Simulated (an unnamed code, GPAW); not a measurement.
**STM contrast on Cl/Pd(100)**

Aim: Tersoff-Hamann images of Cl/Pd(100) at several biases.

Method: unnamed-code plane waves; slab in vacuum with a dipole correction, relaxation; PAW set soft_1, in the first sound run; inputs show where later runs differ, in GPAW 26.7.0 and the unnamed code.

This is a report of a sequence of runs, with most program output left out.

## Step 1: The starting structure

The cell holds 18 atoms: 16 Pd and 2 Cl. Its edges and angles: a = 5.501 Å, b = 5.501 Å, c = 25.454 Å, α = 90.0°, β = 90.0°, γ = 90.0°. Vacuum lies along c.

## Step 2: Relaxing the atoms

Forces are removed first; all later runs use this geometry. The lowest 8 atoms are held at bulk positions and keep their forces.

input.yaml reads:

```yaml
crystal:
  lattice:
    - [5.5012907576, 0.0, 0.0]
    - [0.0, 5.5012907576, 0.0]
    - [0.0, 0.0, 25.4537665829]
  atoms:
    - { symbol: Pd, position: [0.25, 0.25, 0.3535822477] }
    - { symbol: Pd, position: [0.0, 0.0, 0.4299953001] }
    - { symbol: Pd, position: [0.25, 0.25, 0.5064083525] }
    - { symbol: Pd, position: [0.0, 0.0, 0.5828214049] }
    - { symbol: Pd, position: [0.25, 0.75, 0.3535822477] }
    - { symbol: Pd, position: [0.0, 0.5, 0.4299953001] }
    - { symbol: Pd, position: [0.25, 0.75, 0.5064083525] }
    - { symbol: Pd, position: [0.0, 0.5, 0.5828214049] }
    - { symbol: Pd, position: [0.75, 0.25, 0.3535822477] }
    - { symbol: Pd, position: [0.5, 0.0, 0.4299953001] }
    - { symbol: Pd, position: [0.75, 0.25, 0.5064083525] }
    - { symbol: Pd, position: [0.5, 0.0, 0.5828214049] }
    - { symbol: Pd, position: [0.75, 0.75, 0.3535822477] }
    - { symbol: Pd, position: [0.5, 0.5, 0.4299953001] }
    - { symbol: Pd, position: [0.75, 0.75, 0.5064083525] }
    - { symbol: Pd, position: [0.5, 0.5, 0.5828214049] }
    - { symbol: Cl, position: [0.25, 0.25, 0.6464177523] }
    - { symbol: Cl, position: [0.75, 0.75, 0.6464177523] }
kpoints:
  mp_grid: { grid: [6, 6, 1] }
hamiltonian:
  xc: pbe
  pseudopotentials: { kind: paw, paw: { folder: soft_1 } }
scf:
  occupations: { method: fermi_dirac, width: 0.1 }
efield:
  axis: 3
  dipole_correction: true
  ramp_width: 0.05
relax:
  f_tol: 0.02
  max_steps: 60
  constraints: [{ sites: [0, 1, 4, 5, 8, 9, 12, 13] }]
output:
  write_potential: true
  write_density: true
  volumetric_format: npy
```

On the command line:

```bash
> dft run input.yaml --threads 4 --pin off --max-ram 8192MiB --backend cpu --events-out ev --progress --plain --runs-dir out
```

Wall time 3.2 min (4 threads of Arm Neoverse V2, shared host); peak memory 3.1 GiB; 13 min of CPU time.

Relaxation path:

```
step  energy less that of the first step (eV)  largest force component (eV/Å)
   1                                   0.0000                          0.3819
   2                                  -0.1184                          0.1458
   3                                  -0.1253                          0.0551
   4                                  -0.1260                          0.0047
   5                                  -0.1260                          0.0047
```

The run keeps the 16 symmetry operations that it works with, so distortions that break them were not tested.

The atoms that moved most (Å):

```
atom     dx     dy     dz  length
Cl18  0.000  0.000  0.193   0.193
Cl17  0.000  0.000  0.193   0.193
 Pd4  0.000  0.000  0.129   0.129
 Pd8  0.000  0.000  0.129   0.129
Pd16  0.000  0.000  0.129   0.129
Pd12  0.000  0.000  0.129   0.129
 Pd3  0.000  0.000  0.094   0.094
Pd15  0.000  0.000  0.094   0.094
```

Final coordinates:

```cif
data_structure
_symmetry_space_group_name_H-M 'P 1'
_symmetry_Int_Tables_number 1
_cell_length_a 5.5013
_cell_length_b 5.5013
_cell_length_c 25.4538
_cell_angle_alpha 90.000
_cell_angle_beta 90.000
_cell_angle_gamma 90.000
_cell_volume 770.34
loop_
_atom_site_label
_atom_site_type_symbol
_atom_site_fract_x
_atom_site_fract_y
_atom_site_fract_z
_atom_site_occupancy
Pd1 Pd 0.25000 0.25000 0.35358 1
Pd2 Pd 0.00000 0.00000 0.43000 1
Pd3 Pd 0.25000 0.25000 0.51012 1
Pd4 Pd 0.00000 0.00000 0.58789 1
Pd5 Pd 0.25000 0.75000 0.35358 1
Pd6 Pd 0.00000 0.50000 0.43000 1
Pd7 Pd 0.25000 0.75000 0.50736 1
Pd8 Pd 0.00000 0.50000 0.58789 1
Pd9 Pd 0.75000 0.25000 0.35358 1
Pd10 Pd 0.50000 0.00000 0.43000 1
Pd11 Pd 0.75000 0.25000 0.50736 1
Pd12 Pd 0.50000 0.00000 0.58789 1
Pd13 Pd 0.75000 0.75000 0.35358 1
Pd14 Pd 0.50000 0.50000 0.43000 1
Pd15 Pd 0.75000 0.75000 0.51012 1
Pd16 Pd 0.50000 0.50000 0.58789 1
Cl17 Cl 0.25000 0.25000 0.65400 1
Cl18 Cl 0.75000 0.75000 0.65400 1
```

Numbers from this step:

```yaml
free_energy: -113723.1549 eV
smearing_term_ts: 1.111 eV
symmetry_operations: 16
upper_work_function: 5.589 eV
lower_work_function: 5.101 eV
dipole_along_the_normal: -0.08170 e·Å
dipole_field: -0.01919 V/Å
vacuum_level_above: 8.469 eV
vacuum_level_below: 7.981 eV
```

The electrostatic potential energy of an electron (with the applied field's), less the Fermi level, planar mean oscillates, so the rows of the table below give means over windows of 1 Å about each position, cut where the curve ends. Its maxima inside the range that stand out by 2 % of the span (Å: eV): 9.9: -1.45, 11.9: -0.984, 14.0: -0.660, 16.0: -1.23. Its minima: 9.1: -15.7, 10.9: -15.8, 13.0: -15.8, 15.0: -16.1, 16.5: -2.45.

Electrostatic potential energy of an electron (with the applied field's), less the Fermi level, planar mean against z; means over each step:

```
z (Å)  electrostatic potential energy of an electron (with the applied field's), less the Fermi level, planar mean (eV)
    0                                                                                                              5.25
    1                                                                                                              5.11
    2                                                                                                              5.10
    3                                                                                                              5.10
    4                                                                                                              5.10
    5                                                                                                              5.10
    6                                                                                                              5.08
    7                                                                                                              4.81
    8                                                                                                             0.268
    9                                                                                                             -13.0
   10                                                                                                             -4.57
   11                                                                                                             -13.1
   12                                                                                                             -4.08
   13                                                                                                             -13.1
   14                                                                                                             -3.87
   15                                                                                                             -13.2
   16                                                                                                             -2.88
   17                                                                                                            -0.170
   18                                                                                                              5.10
   19                                                                                                              5.57
   20                                                                                                              5.59
   21                                                                                                              5.59
   22                                                                                                              5.59
   23                                                                                                              5.59
   24                                                                                                              5.59
   25                                                                                                              5.53
```

The valence density, planar mean oscillates, so the rows of the table below give means over windows of 1.98 Å about each position, cut where the curve ends. Its maxima inside the range that stand out by 2 % of the span (Å: e/Å³): 9.1: 2.27, 10.9: 2.29, 13.0: 2.27, 15.0: 2.30. Its minima: 10.0: 0.374, 11.9: 0.341, 14.0: 0.331.

Valence density, planar mean against z; means over each step:

z (Å), valence density, planar mean (e/Å³) and a bar:
```
     4.95       0.00 
     6.93       0.02 #
     8.91       1.17 #############################
    10.89       1.20 ##############################
    12.87       1.20 ##############################
    14.85       1.20 ##############################
    16.83       0.25 ######
    18.81       0.01 
    20.79       0.00
```

The relaxation lowered the energy of the cell by 0.126 eV.

(Continued in part 2 of 3.)

[Logs are printed without paths, hosts, clocks, repeated set-up lines and the standing remarks that a program may print on its own settings, such as how far it seeks lower states.]

[Hosts, paths, dates, database ids (printed as entryN), source tags and the programs' standing remarks are cut or masked in the printed files.]
